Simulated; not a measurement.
# N on Pb(110): change of the work function

Wanted: Δφ(θ) for N/Pb(110), starting from the longbridge site.

Calculated with an electronic-structure code; plane-wave DFT, LDA, built-in PAW, in the first sound run; inputs show where later runs differ.

### 1. Set-up

The cell holds 5 atoms: 5 Pb. Cell: a = 4.950 Å, b = 3.500 Å, c = 25.000 Å, α = 90.0°, β = 90.0°, γ = 90.0°. Vacuum lies along c.

### 2. The clean slab

The bare slab comes first, as the zero from which every change is counted. The two lowest layers are held at bulk places and the upper ones relax. The dipole correction removes the false field that a one-sided slab makes across the periodic vacuum, so each face gets a flat vacuum level of its own.

Contents of input.yaml:

```yaml
crystal:
  lattice:
    - [4.95, 0.0, 0.0]
    - [0.0, 3.5001785669, 0.0]
    - [0.0, 0.0, 25.0003571337]
  atoms:
    - { symbol: Pb, position: [0.0, 0.0, 0.3599948573] }
    - { symbol: Pb, position: [0.5, 0.5, 0.4299974287] }
    - { symbol: Pb, position: [0.0, 0.0, 0.5] }
    - { symbol: Pb, position: [0.5, 0.5, 0.5700025713] }
    - { symbol: Pb, position: [0.0, 0.0, 0.6400051427] }
kpoints:
  mp_grid: { grid: [6, 9, 1] }
hamiltonian:
  xc: lda
scf:
  occupations: { method: fermi_dirac, width: 0.1 }
  convergence: { dr2_threshold: 1.0e-08 }
efield:
  axis: 3
  dipole_correction: true
  ramp_position: 0.97
  ramp_width: 0.06
relax:
  f_tol: 0.02
  max_steps: 60
  constraints: [{ sites: [0, 1] }]
output:
  write_potential: true
  write_density: true
  volumetric_format: npy
```

Started as:

```sh
dft run input.yaml --threads 8 --pin off --max-ram 12288MiB --backend cpu --events-out ev --progress --plain --runs-dir out
```

Numbers of over 12 decimals in the logs are rounded to 6 here.

Log:

```text
Engine: dft, x86_64-unknown-linux-gnu
Pseudopotentials: kind: paw
Pseudopotential: Pb, paw, valence charge 14, recommended cutoff 420 eV (normal), Pb.paw
Functional definition: SPW92
  exchange = slater_x
  correlation = pw_c
Crystal: 5 atoms, lattice volume = 433.153 Å³
Basis set: ecut = 420 eV, 8469 PW (Γ)
Bands: 42, of which v1, the nominal top of the filled ones, is band 35 counted from 1 (34 counted from 0)
Symmetry: 4 space group operations
k-points: 20 of 54
Non-local potential: Pb, projectors of the file, l = 0: 2, l = 1: 2, l = 2: 2, l = 3: 2
PAW form: soft (Blöchl's): semilocal exchange-correlation on the pseudo side does not see the compensation charge
PAW frozen core: Pb, regenerated for the run's functional, and the local potential with it (the file was generated under x = pbe(κ = 0.804, μ = 0.219515), c = pbe(β = 0.066725))
PAW one-centre angular grid: Pb, 590 points (default); XC on 64 Gauss nodes
Initial density: superposition of atomic densities (neutral atoms: chi_scale 0, normalization atom), corrected by the library's trained network
Initial wavefunctions: pseudopotential atomic-orbital guess
Functional: x = slater, c = lda
SCF iter   1: F=—  HF=-58010.491006 eV  |F-HF|=—  |Δ(HF+E_count)|=         —  Δρ=2.94e-3  dr2=2.78e-2  ethr=1.77e-3  p=0.000 e·Å  D=1.07e-13 V/Å  ΔV_dip=-0.00 eV  dr2_dipole=4.66e-8  V_vac-E_F(+/−)=3.94/3.94 eV  ⟨swp⟩=8.8  Hψ=3667  notcnv=0
efield: sawtooth ramp at fractional position 0.9700 (set: `efield.ramp_position`, or a place that a band, a saddle search or an elastic batch's reference lends), width 0.0600; the density the first Hamiltonian is built on has a dipole p = 0.000 e·Å; the dipole correction subtracts the counter field D = 1.07e-13 V/Å, which shifts the + side's vacuum level by -0.00 eV against the − side's; the planar-averaged density in the ramp window peaks in size at 7.3e-6 e/Å³
preconditioner: auto → LDOS  [metal: Δε(μ)=0.006 eV  Ē_g=15.433 eV  σ=0.100 eV  W_gap=0.01  n_scr=56 (ndim 8)  ℏωp=14.9 eV  f_vac=0.580  D(μ)=3.93/eV (n_scr^D=12)  β→1.0]
SCF iter   2: F=—  HF=-58010.489547 eV  |F-HF|=—  |Δ(HF+E_count)|=   1.46e-3  Δρ=1.28e-3  dr2=5.57e-3  ethr=3.97e-5  p=-0.000 e·Å  D=-4.29e-6 V/Å  ΔV_dip=0.00 eV  dr2_dipole=3.28e-8  V_vac-E_F(+/−)=3.97/3.97 eV  ⟨swp⟩=2.3  Hψ=1799  notcnv=0  defer=2
SCF iter   3: F=—  HF=-58010.487149 eV  |F-HF|=—  |Δ(HF+E_count)|=   2.40e-3  Δρ=2.97e-4  dr2=2.75e-4  ethr=7.96e-6  p=-0.000 e·Å  D=-2.60e-6 V/Å  ΔV_dip=0.00 eV  dr2_dipole=6.44e-9  V_vac-E_F(+/−)=3.96/3.96 eV  ⟨swp⟩=2.0  Hψ=1539  notcnv=0  defer=2
SCF iter   4: F=—  HF=-58010.487116 eV  |F-HF|=—  |Δ(HF+E_count)|=   3.32e-5  Δρ=4.83e-5  dr2=1.56e-5  ethr=3.93e-7  p=-0.000 e·Å  D=-8.61e-7 V/Å  ΔV_dip=0.00 eV  dr2_dipole=4.22e-10  V_vac-E_F(+/−)=3.97/3.97 eV  ⟨swp⟩=2.0  Hψ=1549  notcnv=0  defer=2
SCF iter   5: F=—  HF=-58010.487125 eV  |F-HF|=—  |Δ(HF+E_count)|=   8.78e-6  Δρ=2.47e-5  dr2=4.46e-6  ethr=2.22e-8  p=-0.000 e·Å  D=-6.65e-9 V/Å  ΔV_dip=0.00 eV  dr2_dipole=5.62e-14  V_vac-E_F(+/−)=3.97/3.97 eV  ⟨swp⟩=2.0  Hψ=1553  notcnv=0  defer=2
SCF iter   6: F=—  HF=-58010.487149 eV  |F-HF|=—  |Δ(HF+E_count)|=   2.41e-5  Δρ=3.16e-6  dr2=6.38e-8  ethr=6.37e-9  p=0.000 e·Å  D=7.56e-8 V/Å  ΔV_dip=-0.00 eV  dr2_dipole=3.84e-12  V_vac-E_F(+/−)=3.97/3.97 eV  ⟨swp⟩=2.0  Hψ=1525  notcnv=0  defer=2
SCF iter   7: F=-58010.487149 eV  HF=-58010.487149 eV  |F-HF|=1.99e-9  |Δ(HF+E_count)|=   6.04e-8  Δρ=9.96e-7  dr2=5.68e-9  ethr=1.43e-11  p=0.000 e·Å  D=1.50e-8 V/Å  ΔV_dip=-0.00 eV  dr2_dipole=3.93e-15  V_vac-E_F(+/−)=3.97/3.97 eV  ⟨swp⟩=10.2  Hψ=6268  notcnv=0
SCF 1 converged in 7 iterations: F = -58010.487149 eV  dr2 = 5.68e-9
  greatest PAW one-centre occupation: 0.979 electrons in one spin orbital (limit 2), on the Pb atom at site 0 (counted from 0), in its partial waves of l = 2
relax step   1: F+E_penalty+E_count = -58010.48714870 eV  Δ(F+E_penalty+E_count) = +0.000e0 eV  max|allowed force component| = 6.009e-1 eV/Å  Δτ_max = 0.0000 Å  (7 SCF iters, accepted)
Initial density: handed on by an earlier stage of this run
Initial wavefunctions: those handed on with the density
iter 1 solved again at ethr=1.42e-5 eV; its pass at ethr=3.10e-3 eV (dr2=9.96e-3 eV) is discarded
SCF iter   1: F=—  HF=-58010.581655 eV  |F-HF|=—  |Δ(HF+E_count)|=         —  Δρ=1.28e-3  dr2=1.10e-2  ethr=1.42e-5  p=0.000 e·Å  D=2.12e-8 V/Å  ΔV_dip=-0.00 eV  dr2_dipole=2.96e-4  V_vac-E_F(+/−)=3.98/3.98 eV  ⟨swp⟩=2.1  Hψ=3542  notcnv=0  defer=2
efield: sawtooth ramp at fractional position 0.9700 (set: `efield.ramp_position`, or a place that a band, a saddle search or an elastic batch's reference lends), width 0.0600; the density the first Hamiltonian is built on has a dipole p = 0.000 e·Å; the dipole correction subtracts the counter field D = 2.12e-8 V/Å, which shifts the + side's vacuum level by -0.00 eV against the − side's; the planar-averaged density in the ramp window peaks in size at 3.1e-7 e/Å³
preconditioner: auto → LDOS  [metal: Δε(μ)=0.022 eV  Ē_g=15.550 eV  σ=0.100 eV  W_gap=0.05  n_scr=56 (ndim 8)  ℏωp=14.9 eV  f_vac=0.588  D(μ)=4.09/eV (n_scr^D=16)  β→1.0]
SCF iter   2: F=—  HF=-58010.580298 eV  |F-HF|=—  |Δ(HF+E_count)|=   1.36e-3  Δρ=5.37e-4  dr2=3.39e-3  ethr=1.42e-5  p=-0.004 e·Å  D=-1.56e-3 V/Å  ΔV_dip=0.04 eV  dr2_dipole=4.57e-4  V_vac-E_F(+/−)=4.00/3.96 eV  ⟨swp⟩=2.0  Hψ=1570  notcnv=0  defer=2
SCF iter   3: F=—  HF=-58010.579877 eV  |F-HF|=—  |Δ(HF+E_count)|=   4.21e-4  Δρ=2.62e-4  dr2=3.63e-4  ethr=4.84e-6  p=-0.004 e·Å  D=-1.51e-3 V/Å  ΔV_dip=0.04 eV  dr2_dipole=8.69e-6  V_vac-E_F(+/−)=4.00/3.96 eV  ⟨swp⟩=2.0  Hψ=1559  notcnv=0  defer=2
SCF iter   4: F=—  HF=-58010.579794 eV  |F-HF|=—  |Δ(HF+E_count)|=   8.25e-5  Δρ=5.37e-5  dr2=2.39e-5  ethr=5.19e-7  p=-0.004 e·Å  D=-1.69e-3 V/Å  ΔV_dip=0.04 eV  dr2_dipole=1.41e-7  V_vac-E_F(+/−)=4.00/3.96 eV  ⟨swp⟩=2.0  Hψ=1532  notcnv=0  defer=2
SCF iter   5: F=—  HF=-58010.579787 eV  |F-HF|=—  |Δ(HF+E_count)|=   6.98e-6  Δρ=2.20e-5  dr2=2.60e-6  ethr=3.41e-8  p=-0.004 e·Å  D=-1.73e-3 V/Å  ΔV_dip=0.04 eV  dr2_dipole=5.87e-8  V_vac-E_F(+/−)=4.00/3.96 eV  ⟨swp⟩=2.0  Hψ=1537  notcnv=0  defer=2
SCF iter   6: F=—  HF=-58010.579819 eV  |F-HF|=—  |Δ(HF+E_count)|=   3.18e-5  Δρ=4.14e-6  dr2=1.60e-7  ethr=3.72e-9  p=-0.004 e·Å  D=-1.75e-3 V/Å  ΔV_dip=0.04 eV  dr2_dipole=1.06e-8  V_vac-E_F(+/−)=4.00/3.96 eV  ⟨swp⟩=2.0  Hψ=1546  notcnv=0  defer=2
[...]
SCF iter   3: F=—  HF=-58010.626331 eV  |F-HF|=—  |Δ(HF+E_count)|=   9.17e-4  Δρ=2.63e-4  dr2=4.05e-4  ethr=8.00e-6  p=-0.007 e·Å  D=-3.13e-3 V/Å  ΔV_dip=0.08 eV  dr2_dipole=1.19e-6  V_vac-E_F(+/−)=4.03/3.95 eV  ⟨swp⟩=2.0  Hψ=1566  notcnv=0  defer=3
SCF iter   4: F=—  HF=-58010.626246 eV  |F-HF|=—  |Δ(HF+E_count)|=   8.53e-5  Δρ=4.55e-5  dr2=2.41e-5  ethr=5.78e-7  p=-0.008 e·Å  D=-3.38e-3 V/Å  ΔV_dip=0.08 eV  dr2_dipole=8.25e-7  V_vac-E_F(+/−)=4.03/3.95 eV  ⟨swp⟩=2.0  Hψ=1541  notcnv=0  defer=3
SCF iter   5: F=—  HF=-58010.626247 eV  |F-HF|=—  |Δ(HF+E_count)|=   7.27e-7  Δρ=1.73e-5  dr2=1.88e-6  ethr=3.45e-8  p=-0.008 e·Å  D=-3.44e-3 V/Å  ΔV_dip=0.09 eV  dr2_dipole=7.62e-8  V_vac-E_F(+/−)=4.03/3.95 eV  ⟨swp⟩=2.7  Hψ=1651  notcnv=0  defer=3
SCF iter   6: F=—  HF=-58010.626279 eV  |F-HF|=—  |Δ(HF+E_count)|=   3.26e-5  Δρ=4.30e-6  dr2=1.37e-7  ethr=2.68e-9  p=-0.008 e·Å  D=-3.47e-3 V/Å  ΔV_dip=0.09 eV  dr2_dipole=7.74e-10  V_vac-E_F(+/−)=4.03/3.95 eV  ⟨swp⟩=2.3  Hψ=1446  notcnv=0  defer=3
SCF iter   7: F=—  HF=-58010.626279 eV  |F-HF|=—  |Δ(HF+E_count)|=   6.93e-8  Δρ=1.57e-6  dr2=1.79e-8  ethr=1.96e-10  p=-0.008 e·Å  D=-3.47e-3 V/Å  ΔV_dip=0.09 eV  dr2_dipole=4.08e-11  V_vac-E_F(+/−)=4.03/3.95 eV  ⟨swp⟩=2.2  Hψ=1413  notcnv=0  defer=3
SCF iter   8: F=-58010.626279 eV  HF=-58010.626279 eV  |F-HF|=7.28e-10  |Δ(HF+E_count)|=   6.96e-9  Δρ=3.84e-7  dr2=1.57e-9  ethr=1.43e-11  p=-0.008 e·Å  D=-3.48e-3 V/Å  ΔV_dip=0.09 eV  dr2_dipole=1.14e-10  V_vac-E_F(+/−)=4.03/3.95 eV  ⟨swp⟩=9.6  Hψ=5936  notcnv=0
SCF 3 converged in 8 iterations: F = -58010.626279 eV  dr2 = 1.57e-9
relax step   3: F+E_penalty+E_count = -58010.62627942 eV  Δ(F+E_penalty+E_count) = -4.646e-2 eV  max|allowed force component| = 1.209e-1 eV/Å  Δτ_max = 0.1948 Å  (8 SCF iters, accepted)
[...]
relax step   4: F+E_penalty+E_count = -58010.63681768 eV  Δ(F+E_penalty+E_count) = -1.054e-2 eV  max|allowed force component| = 3.864e-2 eV/Å  Δτ_max = 0.1522 Å  (8 SCF iters, accepted)
SCF iter   1: F=—  HF=-58010.638023 eV  |F-HF|=—  |Δ(HF+E_count)|=         —  Δρ=3.46e-4  dr2=1.93e-3  ethr=2.11e-5  p=-0.007 e·Å  D=-2.72e-3 V/Å  ΔV_dip=0.07 eV  dr2_dipole=3.50e-4  V_vac-E_F(+/−)=4.01/3.94 eV  ⟨swp⟩=3.8  Hψ=2328  notcnv=0  defer=3
efield: sawtooth ramp at fractional position 0.9700 (set: `efield.ramp_position`, or a place that a band, a saddle search or an elastic batch's reference lends), width 0.0600; the density the first Hamiltonian is built on has a dipole p = -0.007 e·Å; the dipole correction subtracts the counter field D = -2.72e-3 V/Å, which shifts the + side's vacuum level by +0.07 eV against the − side's; the planar-averaged density in the ramp window peaks in size at 4.9e-7 e/Å³
preconditioner: auto → LDOS  [metal: Δε(μ)=0.076 eV  Ē_g=15.618 eV  σ=0.100 eV  W_gap=0.18  n_scr=56 (ndim 8)  ℏωp=14.9 eV  f_vac=0.600  D(μ)=3.35/eV (n_scr^D=8)  β→1.0]
SCF iter   2: F=—  HF=-58010.637824 eV  |F-HF|=—  |Δ(HF+E_count)|=   2.00e-4  Δρ=1.80e-4  dr2=3.57e-4  ethr=2.75e-6  p=-0.007 e·Å  D=-3.01e-3 V/Å  ΔV_dip=0.08 eV  dr2_dipole=7.32e-5  V_vac-E_F(+/−)=4.02/3.94 eV  ⟨swp⟩=2.1  Hψ=1570  notcnv=0  defer=3
SCF iter   3: F=—  HF=-58010.637797 eV  |F-HF|=—  |Δ(HF+E_count)|=   2.65e-5  Δρ=1.21e-4  dr2=8.90e-5  ethr=5.11e-7  p=-0.007 e·Å  D=-3.03e-3 V/Å  ΔV_dip=0.08 eV  dr2_dipole=5.58e-6  V_vac-E_F(+/−)=4.02/3.94 eV  ⟨swp⟩=2.0  Hψ=1540  notcnv=0  defer=3
SCF iter   4: F=—  HF=-58010.637768 eV  |F-HF|=—  |Δ(HF+E_count)|=   2.90e-5  Δρ=8.80e-6  dr2=9.77e-7  ethr=1.27e-7  p=-0.007 e·Å  D=-3.00e-3 V/Å  ΔV_dip=0.07 eV  dr2_dipole=1.48e-7  V_vac-E_F(+/−)=4.02/3.94 eV  ⟨swp⟩=2.0  Hψ=1529  notcnv=0  defer=3
SCF iter   5: F=—  HF=-58010.637806 eV  |F-HF|=—  |Δ(HF+E_count)|=   3.83e-5  Δρ=2.56e-6  dr2=4.22e-8  ethr=1.40e-9  p=-0.007 e·Å  D=-2.97e-3 V/Å  ΔV_dip=0.07 eV  dr2_dipole=2.34e-10  V_vac-E_F(+/−)=4.02/3.94 eV  ⟨swp⟩=2.4  Hψ=1526  notcnv=0  defer=3
SCF iter   6: F=-58010.637806 eV  HF=-58010.637806 eV  |F-HF|=2.78e-9  |Δ(HF+E_count)|=   1.65e-8  Δρ=7.92e-7  dr2=4.40e-9  ethr=1.43e-11  p=-0.007 e·Å  D=-2.96e-3 V/Å  ΔV_dip=0.07 eV  dr2_dipole=1.00e-9  V_vac-E_F(+/−)=4.02/3.94 eV  ⟨swp⟩=10.0  Hψ=6561  notcnv=0
SCF 5 converged in 6 iterations: F = -58010.637806 eV  dr2 = 4.40e-9
relax step   5: F+E_penalty+E_count = -58010.63780638 eV  Δ(F+E_penalty+E_count) = -9.887e-4 eV  max|allowed force component| = 4.528e-3 eV/Å  Δτ_max = 0.0277 Å  (6 SCF iters, accepted)
NSCF: frozen V_eff on 20 k-points
the band table was solved once a step of the walk had ended and its energy, with any forces and stress, was formed, with the checks that follow a solve (4232 applications of the Hamiltonian). They found nothing against the state; the energy, forces and stress were not computed again (output.eigenvalues in the input reference)
WARN: The output density's exchange-correlation potential varies sharply where the density is thin. Do not read a vacuum level from v_tot or v_xc, or from such a field of the output density. On a cell that repeats whose density bears no net charge and no dipole along the vacuum's axis use v_es (v_loc + v_h of the components); under efield.dipole_correction with no amplitude use v_es + v_field, which holds any externa [...]
SCF converged after 6 iterations
Free energy (F): -58010.637806 eV
Harris-Foulkes:  -58010.637806 eV  (|F-HF|=2.78e-9)
Internal energy: -58010.530678 eV  (E = F + TS)
E sigma→0 (E₀):  -58010.584242 eV
Entropy (-TS):   -0.107129 eV (-21.426 meV/atom)
Fermi energy:    1.120187 eV
Dipole field:    D = -0.002934 V/Å  (p = -0.007024 e·Å, saw-weighted, corrected)
Work function:   Φ+ = 4.0162 eV   Φ− = 3.9428 eV
Levels:          The Fermi level and band energies are counted from a zero that moves with the ramp; work functions are not
--- Per-component energies (eV) ---
  E_band       = -865.578191
  E_kinetic    = 1448.219215
  E_local      = -53664.512845  (includes V_loc(G=0)·N_el)
  E_nonlocal   = 1768.143382
  E_hartree    = 25966.512704
  E_xc         = -1095.046190
  E_vxc        = -666.791220  (∫ρ·V_xc dr)
  E_paw        = -50512.921242  (= ΣΔE_a)
  E_vpaw       = -1683.625053  (= ΣTr[D̂ρ^β])
  E_aug_tail   = 0.000236  (compensation charges beyond the density's cutoff)
  E_efield     = 0.000010  (sawtooth field / dipole correction)
  E_vefield    = -0.036184  (∫n·V_field dr)
  E_ewald      = 18079.462620
  E_core_change = -0.388568  (= ΣΔE_core)
  E_smearing   = -0.107129  (= −TS)
  E_closure    = -0.000000  (closes the sum)
  Σ components = -58010.637806   (vs F -58010.637806, Δ=0.00e0)
--- Forces (eV/Å), atoms counted from 1 ---
  atom   1  Pb     0.00000000     0.00000000     0.46810708
  atom   2  Pb     0.00000000     0.00000000    -0.47152402
  atom   3  Pb     0.00000000     0.00000000    -0.00130926
  atom   4  Pb     0.00000000     0.00000000     0.00003580
  atom   5  Pb     0.00000000     0.00000000     0.00452846
  max |Σ_I F_I| component: 1.62e-4 eV/Å
--- Band table (eV; the first three rows and the last of 20) ---
  k-point 0: bands = [... 31 lower, -0.5743, -0.5722, 0.2713, 1.6090, 1.8065, 2.5576, 3.2815, 4.2112, ... 3 higher]
  k-point 1: bands = [... 31 lower, -0.5244, -0.3919, 0.3584, 1.6465, 1.9441, 2.1112, 2.6960, 3.3379, ... 3 higher]
  k-point 2: bands = [... 31 lower, -0.5829, 0.1363, 0.1409, 0.6593, 1.7029, 1.7963, 2.3301, 3.0660, ... 3 higher]
  k-point 19: bands = [... 31 lower, -2.6480, -1.5379, -1.3622, 0.0049, 0.3527, 0.4967, 2.1079, 2.8173, ... 3 higher]
--- Relaxed structure (5 steps of the walk, 5 accepted, 0 SCFs on fresh bases) ---
  F+E_penalty+E_count = -58010.63780638 eV   max|allowed force component| = 4.528e-3 eV/Å
  atoms:
    - { symbol: Pb, position: [0.0, 0.0, 0.359995] }
    - { symbol: Pb, position: [0.5, 0.5, 0.429997] }
    - { symbol: Pb, position: [0.0, 0.0, 0.490531] }
    - { symbol: Pb, position: [0.5, 0.5, 0.565020] }
    - { symbol: Pb, position: [0.0, 0.0, 0.619207] }
```

Run time: 27 s. Hardware: 8 threads of Intel Xeon Platinum 8175M at 2.50GHz (Skylake/Cascade Lake), shared host; peak memory 1.1 GiB; 3.2 min of CPU time.

The steps of the relaxation:

| step | energy less that of the first step (eV) | largest force component (eV/Å) |
| --- | --- | --- |
| 1 | 0.0000 | 0.6009 |
| 2 | -0.0927 | 0.3390 |
| 3 | -0.1391 | 0.1209 |
| 4 | -0.1497 | 0.0386 |
| 5 | -0.1507 | 0.0045 |

Forces are held to the 4 operations that the run works with; a distortion that breaks them can't arise in this run.

The atoms that moved most (Å):

| atom | dx | dy | dz | length |
| --- | --- | --- | --- | --- |
| Pb5 | 0.000 | 0.000 | -0.520 | 0.520 |
| Pb3 | 0.000 | 0.000 | -0.237 | 0.237 |
| Pb4 | 0.000 | 0.000 | -0.125 | 0.125 |

Numbers from this step:

* energy at zero smearing: -58010.5842 eV
* work function, upper face: 4.016 eV
* work function, lower face: 3.943 eV
* dipole along the normal: -0.007024 e·Å
* step between the vacuum levels: 0.07336 eV

Running mean over 1.75 Å of the planar mean; the ramp of the sawtooth is left out. Electron's electrostatic potential energy less the Fermi level against z:

z (Å), electron's electrostatic potential energy less the Fermi level (eV) and a bar from the least value:
```
      3.5       3.94 ##############################
      4.0       3.94 ##############################
      4.5       3.94 ##############################
      5.0       3.94 ##############################
      5.5       3.93 ##############################
      6.0       3.90 ##############################
      6.5       3.82 #############################
      7.0       3.51 #############################
      7.5       2.38 ##########################
      8.0      -0.03 ###################
      8.5      -2.65 ############
      9.0      -4.50 #######
      9.5      -5.05 ######
     10.0      -5.22 #####
     10.5      -5.50 ####
     11.0      -6.21 ##
     11.5      -6.46 ##
     12.0      -6.21 ##
     12.5      -5.23 #####
     13.0      -4.77 ######
     13.5      -4.88 ######
     14.0      -5.94 ###
     14.5      -7.08 
     15.0      -7.09 
     15.5      -5.74 ####
     16.0      -2.86 ###########
     16.5       0.06 ###################
     17.0       2.50 ##########################
     17.5       3.61 #############################
     18.0       3.90 ##############################
     18.5       3.98 ##############################
     19.0       4.01 ##############################
     19.5       4.01 ##############################
     20.0       4.02 ##############################
     20.5       4.02 ##############################
     21.0       4.02 ##############################
     21.5       4.02 ##############################
```

The relaxation took 5 steps and lowered the energy by 0.15 eV; the largest force on the free atoms ends at 0.0045 eV/Å.

The work function of the upper face is 4.02 eV.

[end of part 1 of 5]

[Logs are printed without paths, hosts, clocks, repeated set-up lines and the standing remarks that a program may print on its own settings, such as how far it seeks lower states.]

[Hosts, paths, dates, database ids (printed as entryN), source tags and the programs' standing remarks are cut or masked in the printed files.]

[Maps of the electrostatic potential energy from the program leave out the sawtooth potential of an applied field or a dipole correction, so their vacuum need not be flat; planar profiles and work functions include it.]
